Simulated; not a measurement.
# Photoemission of Si(111) with F on 25 % of the top atoms and H on the rest

Wanted: the XPS lines and the band structure of Si(111) with F on 25 % of the top atoms and H on the rest.

Program: an electronic-structure code. Level of theory: DFT, PBE, plane-wave PAW, default files, scalar-relativistic. Results are calculated unless marked as measured.

### 1. Set-up

The cell holds 32 atoms: 1 F, 7 H and 24 Si. Its edges and angles: a = 7.679 Å, b = 7.679 Å, c = 24.144 Å, α = 90.0°, β = 90.0°, γ = 60.0°. It derives from Si. How the cell was made: terminated face; group: F; share of top atoms: 0.25; rest: H; oxygen in back bonds: 0; lower face: H. Regions: ad, 4 atoms (1 F and 3 H); L1, 4 atoms (4 Si); L2, 4 atoms (4 Si); L3, 4 atoms (4 Si); mid, 4 atoms (4 Si); rest, 12 atoms (8 Si and 4 H). Vacuum lies along c.

### 2. Bands by layer

This is the main run. States are solved along the surface zone's path and weighed by where they lie along the normal, since photoemission sees the top layers. The cell holds 4 small cells, so the bands are unfolded.

The input, input.yaml:

```yaml
crystal:
  lattice:
    - [7.6791796437, 0.0, 0.0]
    - [3.8395898218, 6.6503646517, 0.0]
    - [0.0, 0.0, 24.1437769138]
  atoms:
    - { symbol: F, position: [0.0, 0.0, 0.7103870482] }
    - { symbol: H, position: [0.5003379574, -0.0006759148, 0.7061410585] }
    - { symbol: H, position: [-0.0006759148, 0.5003379574, 0.7061410585] }
    - { symbol: H, position: [0.5003379574, 0.5003379574, 0.7061410585] }
    - { symbol: Si, position: [0.0, 0.0, 0.6426013704] }
    - { symbol: Si, position: [0.4998445774, 0.0003108452, 0.6439227454] }
    - { symbol: Si, position: [0.0003108452, 0.4998445774, 0.6439227454] }
    - { symbol: Si, position: [0.4998445774, 0.4998445774, 0.6439227454] }
    - { symbol: Si, position: [0.8326766657, 0.3346466686, 0.6116074215] }
    - { symbol: Si, position: [0.3333333333, 0.3333333333, 0.6117854778] }
    - { symbol: Si, position: [0.8326766657, 0.8326766657, 0.6116074215] }
    - { symbol: Si, position: [0.3346466686, 0.8326766657, 0.6116074215] }
    - { symbol: Si, position: [0.8335053389, 0.3329893223, 0.5136775378] }
    - { symbol: Si, position: [0.3333333333, 0.3333333333, 0.5139546663] }
    - { symbol: Si, position: [0.8335053389, 0.8335053389, 0.5136775378] }
    - { symbol: Si, position: [0.3329893223, 0.8335053389, 0.5136775378] }
    - { symbol: Si, position: [0.1667920878, 0.1667920878, 0.4806452118] }
    - { symbol: Si, position: [0.6664158244, 0.1667920878, 0.4806452118] }
    - { symbol: Si, position: [0.1667920878, 0.6664158244, 0.4806452118] }
    - { symbol: Si, position: [0.6666666667, 0.6666666667, 0.4806390918] }
    - { symbol: Si, position: [0.1666666667, 0.1666666667, 0.382862757] }
    - { symbol: Si, position: [0.6666666667, 0.1666666667, 0.382862757] }
    - { symbol: Si, position: [0.1666666667, 0.6666666667, 0.382862757] }
    - { symbol: Si, position: [0.6666666667, 0.6666666667, 0.382862757] }
    - { symbol: Si, position: [0.0, 0.0, 0.350400852] }
    - { symbol: Si, position: [0.5, 0.0, 0.350400852] }
    - { symbol: Si, position: [0.0, 0.5, 0.350400852] }
    - { symbol: Si, position: [0.5, 0.5, 0.350400852] }
    - { symbol: H, position: [0.0, 0.0, 0.289929783] }
    - { symbol: H, position: [0.5, 0.0, 0.289929783] }
    - { symbol: H, position: [0.0, 0.5, 0.289929783] }
    - { symbol: H, position: [0.5, 0.5, 0.289929783] }
kpoints:
  mp_grid: { grid: [3, 3, 1] }
scf:
  occupations: { method: fermi_dirac, width: 0.02 }
  n_extra_bands: 35
hamiltonian:
  xc: pbe
  pseudopotentials: { kind: paw }
output:
  forces: true
  write_potential: true
  volumetric_format: []
  efg: { contact_densities: true }
  dos:
    projected:
      site_lists:
        adsorbate: [0, 1, 2, 3]
        layer_1: [4, 5, 6, 7]
        layer_2: [8, 9, 10, 11]
        layer_3: [12, 13, 14, 15]
        middle: [16, 17, 18, 19]
        other_layers: [20, 21, 22, 23, 24, 25, 26, 27, 28, 29, 30, 31]
    de: 0.05
    e_range: [-30, 12]
    method: { smearing: { sigma: 0.12, scheme: gaussian } }
  eigenstates:
    kpoints:
      - [0.33333333, -0.33333333, 0.0]
      - [0.25, -0.375, 0.0]
      - [0.16666667, -0.41666667, 0.0]
      - [0.08333333, -0.45833333, 0.0]
      - [0.0, 0.5, 0.0]
      - [-0.08333333, 0.45833333, 0.0]
      # [... 29 more points ...]
      - [0.25, 0.5, 0.0]
      - [0.29166667, -0.41666667, 0.0]
    e_range: [-8.0, 6.0]
    unfold:
      supercell_matrix: [[2, 0, 0], [0, 2, 0], [0, 0, 1]]
      layers:
        axis: 3
        edges: [0.124256, 0.425838, 0.425938, 0.575644, 0.575744, 0.876058]
efield:
  axis: 3
  dipole_correction: true
```

On the command line:

```sh
> dft run input.yaml --threads 4 --pin off --max-ram 8192MiB --backend cpu --events-out ev --progress --plain --runs-dir out
```

Numbers of over 12 decimals in the logs are rounded to 6 here.

Log:

```text
scf.n_extra_bands = 35 over 55 filled bands (N_el = 110.0): the run solves 90 bands
Engine: dft, x86_64-unknown-linux-gnu
Pseudopotentials: kind: paw
Pseudopotential: F, paw, valence charge 7, recommended cutoff 420 eV (normal), F.paw
Pseudopotential: H, paw, valence charge 1, recommended cutoff 420 eV (normal), H.paw
Pseudopotential: Si, paw, valence charge 4, recommended cutoff 420 eV (normal), Si.paw
Functional definition: PBE
  parameter kappa = 0.804
  parameter beta = 0.066725
  exchange = pbe_x(kappa = kappa, mu = beta*pi^2/3)
  correlation = pbe_c(beta = beta)
Crystal: 32 atoms, lattice volume = 1233.007 Å³
Basis set: ecut = 420 eV, 24051 PW (Γ), exchange–correlation on 108×108×324 points (8 copies of the dense FFT grid, shifted against one another)
Bands: 90, of which v1, the nominal top of the filled ones, is band 55 counted from 1 (54 counted from 0)
Symmetry: 6 space group operations
Space group: P3m1 (ITA 156), of the structure as read, at distance tolerance 1.1e-4 Å
k-points: 3 of 9 (time reversal used)
Non-local potential: F, projectors of the file, l = 0: 2, l = 1: 2, l = 2: 1
Non-local potential: H, projectors of the file, l = 0: 2, l = 1: 1
Non-local potential: Si, projectors of the file, l = 0: 2, l = 1: 2, l = 2: 2
PAW form: soft (Blöchl's): semilocal exchange-correlation on the pseudo side does not see the compensation charge
PAW one-centre angular grid: F, 110 points (default); XC on 64 Gauss nodes
PAW one-centre angular grid: H, 110 points (default); XC on 64 Gauss nodes
PAW one-centre angular grid: Si, 110 points (default); XC on 64 Gauss nodes
Initial density: superposition of atomic densities (neutral atoms: chi_scale 0, normalization atom), corrected by the library's trained network
Initial wavefunctions: pseudopotential atomic-orbital guess
Functional: x = pbe(κ = 0.804, μ = 0.219515), c = pbe(β = 0.066725)
SCF iter   1: F=—  HF=-16178.870611 eV  |F-HF|=—  |Δ(HF+E_count)|=         —  Δρ=1.99e-3  dr2=4.82e-1  ethr=1.77e-3  p=-0.166 e·Å  D=-2.43e-2 V/Å  ΔV_dip=0.59 eV  dr2_dipole=5.53e-3  V_vac-E_F(+/−)=4.30/3.71 eV  ⟨swp⟩=9.0  Hψ=1595  notcnv=0  defer=23
efield: sawtooth ramp at fractional position 0.9502 (placed from the atoms, in the widest stretch of the axis that holds none; the zero of the levels goes with the place), width 0.1000; the density the first Hamiltonian is built on has a dipole p = -0.166 e·Å; the dipole correction subtracts the counter field D = -2.43e-2 V/Å, which shifts the + side's vacuum level by +0.59 eV against the − side's; the planar-averaged density in the ramp window peaks in size at 4.7e-6 e/Å³
preconditioner: auto → Resta (q_TF=auto, 1.824 Å⁻¹)  ε∞=2.7  [insulator: Δε(μ)=1.104 eV  Ē_g=8.496 eV  σ=0.020 eV  W_gap=1.00  n_scr=122 (ndim 8)  ℏωp=11.0 eV  f_vac=0.511  D(μ)=0.00/eV (n_scr^D=0)  ε∞_Penn≈2.7  vacuum switching on, ρ_ref=5.2e-3 e/Å³]
SCF iter   2: F=—  HF=-16178.800922 eV  |F-HF|=—  |Δ(HF+E_count)|=   6.97e-2  Δρ=1.02e-3  dr2=4.53e-2  ethr=4.38e-4  p=-0.121 e·Å  D=-1.78e-2 V/Å  ΔV_dip=0.43 eV  dr2_dipole=4.09e-3  V_vac-E_F(+/−)=4.60/4.17 eV  ⟨swp⟩=3.0  Hψ=368  notcnv=0  defer=81
SCF iter   3: F=—  HF=-16178.795497 eV  |F-HF|=—  |Δ(HF+E_count)|=   5.42e-3  Δρ=3.87e-4  dr2=3.52e-3  ethr=4.12e-5  p=-0.157 e·Å  D=-2.31e-2 V/Å  ΔV_dip=0.56 eV  dr2_dipole=3.90e-4  V_vac-E_F(+/−)=4.62/4.06 eV  ⟨swp⟩=3.0  Hψ=301  notcnv=0  defer=81
SCF iter   4: F=—  HF=-16178.796424 eV  |F-HF|=—  |Δ(HF+E_count)|=   9.27e-4  Δρ=1.91e-4  dr2=1.44e-3  ethr=3.20e-6  p=-0.146 e·Å  D=-2.14e-2 V/Å  ΔV_dip=0.52 eV  dr2_dipole=4.35e-4  V_vac-E_F(+/−)=4.62/4.10 eV  ⟨swp⟩=2.3  Hψ=337  notcnv=0  defer=81
SCF iter   5: F=—  HF=-16178.796849 eV  |F-HF|=—  |Δ(HF+E_count)|=   4.26e-4  Δρ=7.15e-5  dr2=8.06e-5  ethr=1.31e-6  p=-0.159 e·Å  D=-2.33e-2 V/Å  ΔV_dip=0.56 eV  dr2_dipole=8.71e-6  V_vac-E_F(+/−)=4.67/4.11 eV  ⟨swp⟩=2.0  Hψ=302  notcnv=0  defer=81
SCF iter   6: F=—  HF=-16178.797610 eV  |F-HF|=—  |Δ(HF+E_count)|=   7.61e-4  Δρ=4.07e-5  dr2=1.39e-5  ethr=7.33e-8  p=-0.158 e·Å  D=-2.32e-2 V/Å  ΔV_dip=0.56 eV  dr2_dipole=3.66e-7  V_vac-E_F(+/−)=4.67/4.12 eV  ⟨swp⟩=2.0  Hψ=424  notcnv=0  defer=81
SCF iter   7: F=—  HF=-16178.797615 eV  |F-HF|=—  |Δ(HF+E_count)|=   4.83e-6  Δρ=1.10e-5  dr2=1.68e-6  ethr=1.26e-8  p=-0.158 e·Å  D=-2.32e-2 V/Å  ΔV_dip=0.56 eV  dr2_dipole=2.04e-8  V_vac-E_F(+/−)=4.68/4.12 eV  ⟨swp⟩=2.0  Hψ=341  notcnv=0  defer=81
SCF iter   8: F=—  HF=-16178.797616 eV  |F-HF|=—  |Δ(HF+E_count)|=   7.52e-7  Δρ=2.56e-6  dr2=1.21e-7  ethr=1.53e-9  p=-0.158 e·Å  D=-2.32e-2 V/Å  ΔV_dip=0.56 eV  dr2_dipole=2.01e-9  V_vac-E_F(+/−)=4.68/4.12 eV  ⟨swp⟩=2.0  Hψ=354  notcnv=0  defer=81
SCF iter   9: F=-16178.797616 eV  HF=-16178.797616 eV  |F-HF|=1.97e-9  |Δ(HF+E_count)|=   5.96e-8  Δρ=8.16e-7  dr2=1.35e-8  ethr=9.09e-11  p=-0.158 e·Å  D=-2.32e-2 V/Å  ΔV_dip=0.56 eV  dr2_dipole=4.62e-12  V_vac-E_F(+/−)=4.68/4.12 eV  ⟨swp⟩=22.3  Hψ=2628  notcnv=0
SCF 1 converged in 9 iterations: F = -16178.797616 eV  dr2 = 1.35e-8
  greatest PAW one-centre occupation: 0.932 electrons in one spin orbital (limit 2), on the F atom at site 0 (counted from 0), in its partial waves of l = 0
NSCF: frozen V_eff on 37 k-points
efield: sawtooth ramp at fractional position 0.9502 (kept from the solve that this one continues, or follows in the run), width 0.1000; the density the first Hamiltonian is built on has a dipole p = -0.158 e·Å; the dipole correction subtracts the counter field D = -2.32e-2 V/Å, which shifts the + side's vacuum level by +0.56 eV against the − side's; the planar-averaged density in the ramp window peaks in size at 1.1e-6 e/Å³
WARN: The output density's exchange-correlation potential varies sharply where the density is thin. Do not read a vacuum level from v_tot or v_xc, or from such a field of the output density. On a cell that repeats whose density bears no net charge and no dipole along the vacuum's axis use v_es (v_loc + v_h of the components); under efield.dipole_correction with no amplitude use v_es + v_field, which holds any externa [...]
SCF converged after 9 iterations
Free energy (F): -16178.797616 eV
Harris-Foulkes:  -16178.797616 eV  (|F-HF|=1.97e-9)
Internal energy: -16178.797616 eV  (E = F + TS)
E sigma→0 (E₀):  -16178.797616 eV
Fermi energy:    0.089827 eV
Dipole field:    D = -0.023198 V/Å  (p = -0.158069 e·Å, saw-weighted, corrected)
Work function:   Φ+ = 4.6766 eV   Φ− = 4.1165 eV
Levels:          The Fermi level and band energies are counted from a zero that moves with the ramp; work functions are not
--- Per-component energies (eV) ---
  E_band       = -637.179894
  E_kinetic    = 1270.555882
  E_local      = -28895.977018  (includes V_loc(G=0)·N_el)
  E_nonlocal   = 707.920105
  E_hartree    = 13856.395815
  E_xc         = -1464.832648
  E_vxc        = -1301.702867  (∫ρ·V_xc dr)
  E_paw        = -12512.372221  (= ΣΔE_a)
  E_vpaw       = -131.302000  (= ΣTr[D̂ρ^β])
  E_aug_tail   = -0.006504  (compensation charges beyond the density's cutoff)
  E_efield     = 0.001833  (sawtooth field / dipole correction)
  E_vefield    = 0.541230  (∫n·V_field dr)
  E_ewald      = 10859.517139
  E_smearing   = -0.000000  (= −TS)
  E_closure    = -0.000000  (closes the sum)
  Σ components = -16178.797616   (vs F -16178.797616, Δ=0.00e0)
--- Forces (eV/Å), atoms counted from 1 ---
  atom   1  F     -0.00000000    -0.00000000     0.00206048
  atom   2  H     -0.00000000     0.00090908    -0.00118553
  atom   3  H      0.00078728    -0.00045454    -0.00118553
  atom   4  H     -0.00078728    -0.00045454    -0.00118553
  atom   5  Si    -0.00000000    -0.00000000    -0.00124418
  atom   6  Si    -0.00000000     0.00046415    -0.00032505
  atom   7  Si     0.00040197    -0.00023208    -0.00032505
  atom   8  Si    -0.00040197    -0.00023208    -0.00032505
  atom   9  Si     0.00000000    -0.00036765     0.00083725
  atom  10  Si     0.00000000     0.00000000     0.00124352
  atom  11  Si     0.00031839     0.00018382     0.00083725
  atom  12  Si    -0.00031839     0.00018382     0.00083725
  atom  13  Si    -0.00000000     0.00030834     0.00052668
  atom  14  Si    -0.00000000    -0.00000000    -0.00113410
  atom  15  Si    -0.00026703    -0.00015417     0.00052668
  atom  16  Si     0.00026703    -0.00015417     0.00052668
  atom  17  Si    -0.00041950    -0.00024220     0.00007615
  atom  18  Si     0.00041950    -0.00024220     0.00007615
  atom  19  Si    -0.00000000     0.00048439     0.00007615
  atom  20  Si     0.00000000     0.00000000     0.00007344
  atom  21  Si     0.00098996     0.00057156    -0.07350395
  atom  22  Si    -0.00098996     0.00057156    -0.07350395
  atom  23  Si     0.00000000    -0.00114311    -0.07350395
  atom  24  Si    -0.00000000    -0.00000000    -0.07687284
  atom  25  Si     0.00000000     0.00000000     0.85434398
  atom  26  Si     0.00000000    -0.00208767     0.84923748
  atom  27  Si    -0.00180797     0.00104383     0.84923748
  atom  28  Si     0.00180797     0.00104383     0.84923748
  atom  29  H     -0.00000000     0.00000000    -0.77602280
  atom  30  H     -0.00000000    -0.00000514    -0.77647953
  atom  31  H     -0.00000445     0.00000257    -0.77647953
  atom  32  H      0.00000445     0.00000257    -0.77647953
  max |Σ_I F_I| component: 2.03e-6 eV/Å
--- PAW observables at the nuclei: V_zz in 10²¹ V/m², potentials from the cell's mean, atoms counted from 1 ---
  atom   1  F  V_zz =   +11.704346   η = 0.0000   by run symmetry: allowed
            electrostatic potential = -729.680418 V   contact ρ = 3128.327473 e/Å³
  atom   2  H  V_zz =    +1.311642   η = 0.0041   by run symmetry: allowed
            electrostatic potential = -34.553518 V   contact ρ = 2.895247 e/Å³
  atom   3  H  V_zz =    +1.311642   η = 0.0041   by run symmetry: allowed
            electrostatic potential = -34.553518 V   contact ρ = 2.895247 e/Å³
  atom   4  H  V_zz =    +1.311642   η = 0.0041   by run symmetry: allowed
            electrostatic potential = -34.553518 V   contact ρ = 2.895247 e/Å³
  atom   5  Si V_zz =    +4.503819   η = 0.0000   by run symmetry: allowed
            electrostatic potential = -1350.326574 V   contact ρ = 12810.062078 e/Å³
  atom   6  Si V_zz =    -1.434455   η = 0.0572   by run symmetry: allowed
            electrostatic potential = -1351.322698 V   contact ρ = 12809.588852 e/Å³
  atom   7  Si V_zz =    -1.434455   η = 0.0572   by run symmetry: allowed
            electrostatic potential = -1351.322698 V   contact ρ = 12809.588852 e/Å³
  atom   8  Si V_zz =    -1.434455   η = 0.0572   by run symmetry: allowed
            electrostatic potential = -1351.322698 V   contact ρ = 12809.588852 e/Å³
  atom   9  Si V_zz =    +0.523432   η = 0.6576   by run symmetry: allowed
            electrostatic potential = -1351.385545 V   contact ρ = 12810.235129 e/Å³
  atom  10  Si V_zz =    +0.367069   η = 0.0000   by run symmetry: allowed
            electrostatic potential = -1351.319375 V   contact ρ = 12810.135189 e/Å³
  atom  11  Si V_zz =    +0.523432   η = 0.6576   by run symmetry: allowed
            electrostatic potential = -1351.385545 V   contact ρ = 12810.235129 e/Å³
  atom  12  Si V_zz =    +0.523432   η = 0.6576   by run symmetry: allowed
            electrostatic potential = -1351.385545 V   contact ρ = 12810.235129 e/Å³
  atom  13  Si V_zz =    +0.293172   η = 0.2136   by run symmetry: allowed
            electrostatic potential = -1351.143620 V   contact ρ = 12810.525693 e/Å³
  atom  14  Si V_zz =    +0.036999   η = 0.0000   by run symmetry: allowed
            electrostatic potential = -1351.161812 V   contact ρ = 12810.480794 e/Å³
  atom  15  Si V_zz =    +0.293172   η = 0.2136   by run symmetry: allowed
            electrostatic potential = -1351.143620 V   contact ρ = 12810.525693 e/Å³
  atom  16  Si V_zz =    +0.293172   η = 0.2136   by run symmetry: allowed
            electrostatic potential = -1351.143620 V   contact ρ = 12810.525693 e/Å³
  atom  17  Si V_zz =    +0.141072   η = 0.1796   by run symmetry: allowed
            electrostatic potential = -1351.161882 V   contact ρ = 12810.468741 e/Å³
  atom  18  Si V_zz =    +0.141072   η = 0.1796   by run symmetry: allowed
            electrostatic potential = -1351.161882 V   contact ρ = 12810.468741 e/Å³
  atom  19  Si V_zz =    +0.141072   η = 0.1796   by run symmetry: allowed
            electrostatic potential = -1351.161882 V   contact ρ = 12810.468741 e/Å³
  atom  20  Si V_zz =    +0.131698   η = 0.0000   by run symmetry: allowed
            electrostatic potential = -1351.142389 V   contact ρ = 12810.511532 e/Å³
  atom  21  Si V_zz =    +0.232249   η = 0.0012   by run symmetry: allowed
            electrostatic potential = -1351.290968 V   contact ρ = 12810.140884 e/Å³
  atom  22  Si V_zz =    +0.232249   η = 0.0012   by run symmetry: allowed
            electrostatic potential = -1351.290968 V   contact ρ = 12810.140884 e/Å³
  atom  23  Si V_zz =    +0.232249   η = 0.0012   by run symmetry: allowed
            electrostatic potential = -1351.290968 V   contact ρ = 12810.140884 e/Å³
  atom  24  Si V_zz =    +0.210121   η = 0.0000   by run symmetry: allowed
            electrostatic potential = -1351.293915 V   contact ρ = 12810.141148 e/Å³
  atom  25  Si V_zz =    -1.839894   η = 0.0000   by run symmetry: allowed
            electrostatic potential = -1351.363630 V   contact ρ = 12809.564501 e/Å³
  atom  26  Si V_zz =    -1.840385   η = 0.0097   by run symmetry: allowed
            electrostatic potential = -1351.365426 V   contact ρ = 12809.565133 e/Å³
  atom  27  Si V_zz =    -1.840385   η = 0.0097   by run symmetry: allowed
            electrostatic potential = -1351.365426 V   contact ρ = 12809.565133 e/Å³
  atom  28  Si V_zz =    -1.840385   η = 0.0097   by run symmetry: allowed
            electrostatic potential = -1351.365426 V   contact ρ = 12809.565133 e/Å³
  atom  29  H  V_zz =    +1.586917   η = 0.0000   by run symmetry: allowed
            electrostatic potential = -34.545671 V   contact ρ = 3.004169 e/Å³
  atom  30  H  V_zz =    +1.587304   η = 0.0001   by run symmetry: allowed
            electrostatic potential = -34.548418 V   contact ρ = 3.004277 e/Å³
  atom  31  H  V_zz =    +1.587304   η = 0.0001   by run symmetry: allowed
            electrostatic potential = -34.548418 V   contact ρ = 3.004277 e/Å³
  atom  32  H  V_zz =    +1.587304   η = 0.0001   by run symmetry: allowed
            electrostatic potential = -34.548418 V   contact ρ = 3.004277 e/Å³
--- Band table (eV) ---
  k-point 0: bands = [... 51 lower, -0.8900, -0.8900, -0.4547, -0.4547, 0.6270, 0.6601, 0.6601, 1.0676, ... 31 higher]
  k-point 1: bands = [... 51 lower, -1.7335, -1.4907, -1.3793, -0.8513, 0.7838, 1.3617, 1.4762, 1.5982, ... 31 higher]
  k-point 2: bands = [... 51 lower, -2.2158, -1.7671, -1.6246, -1.5967, 1.6798, 2.0552, 2.1090, 2.1330, ... 31 higher]
```

Wall time 2.3 min (4 threads of Intel Xeon at 2.80GHz (Skylake/Cascade Lake), shared host); peak memory 4.4 GiB; 8.9 min of CPU time.

Numbers from this step:

```yaml
free_energy: -16178.7976 eV
fermi_energy: 0.08983 eV
symmetry_operations: 6
gap_on_the_k_mesh: 1.082 eV
zero_of_energy: valence-band maximum
share_of_occupied_states_in_no_projected_shell: 0.0117 of the occupied states in the window
ionisation_potential_upper_face: 5.221 eV
upper_vacuum_level_less_the_lowest_empty_level_kohn_sham_affinity: 4.139 eV
ionisation_potential_lower_face: 4.661 eV
```

A(k,E), total over k along the path and E. Zero: valence-band maximum.

Ten even steps from '0' (0.0 eV⁻¹) to '9' (7.6 eV⁻¹), each cell a mean:
```
432434444632112573332111001344
122356653264235754223333213321
000123455668997422211222343100
112101124544444431110001125321
433333222344334322223111221134
000000000001321022223444331110
000000000000000000111122200000
000000000000000000000010000000
000000000001210000000000000000
000000000135553210000000000000
000000013355555322221000000000
000111234543224544332222210000
222101332310001222223343332221
222244323200000132211222332222
222332132000000013211222234322
344323311111111111221111112343
332221110000000000112222222233
100001100000000000110000000001
000121111111111111122111110000
001211111111111111111100000000
222111111111111111111122222322
211111000000110000011111111112
```
Columns: k along the path (Å⁻¹) from 0 to 2.58; rows upwards: E (eV) from -7.16 to 4.89.

(Part 1 of 3 ends here.)

[Logs are printed without paths, hosts, clocks, repeated set-up lines and the standing remarks that a program may print on its own settings, such as how far it seeks lower states.]

[Hosts, paths, dates, database ids (printed as entryN), source tags and the programs' standing remarks are cut or masked in the printed files.]

[Maps of the electrostatic potential energy from the program leave out the sawtooth potential of an applied field or a dipole correction, so their vacuum need not be flat; work functions include it.]
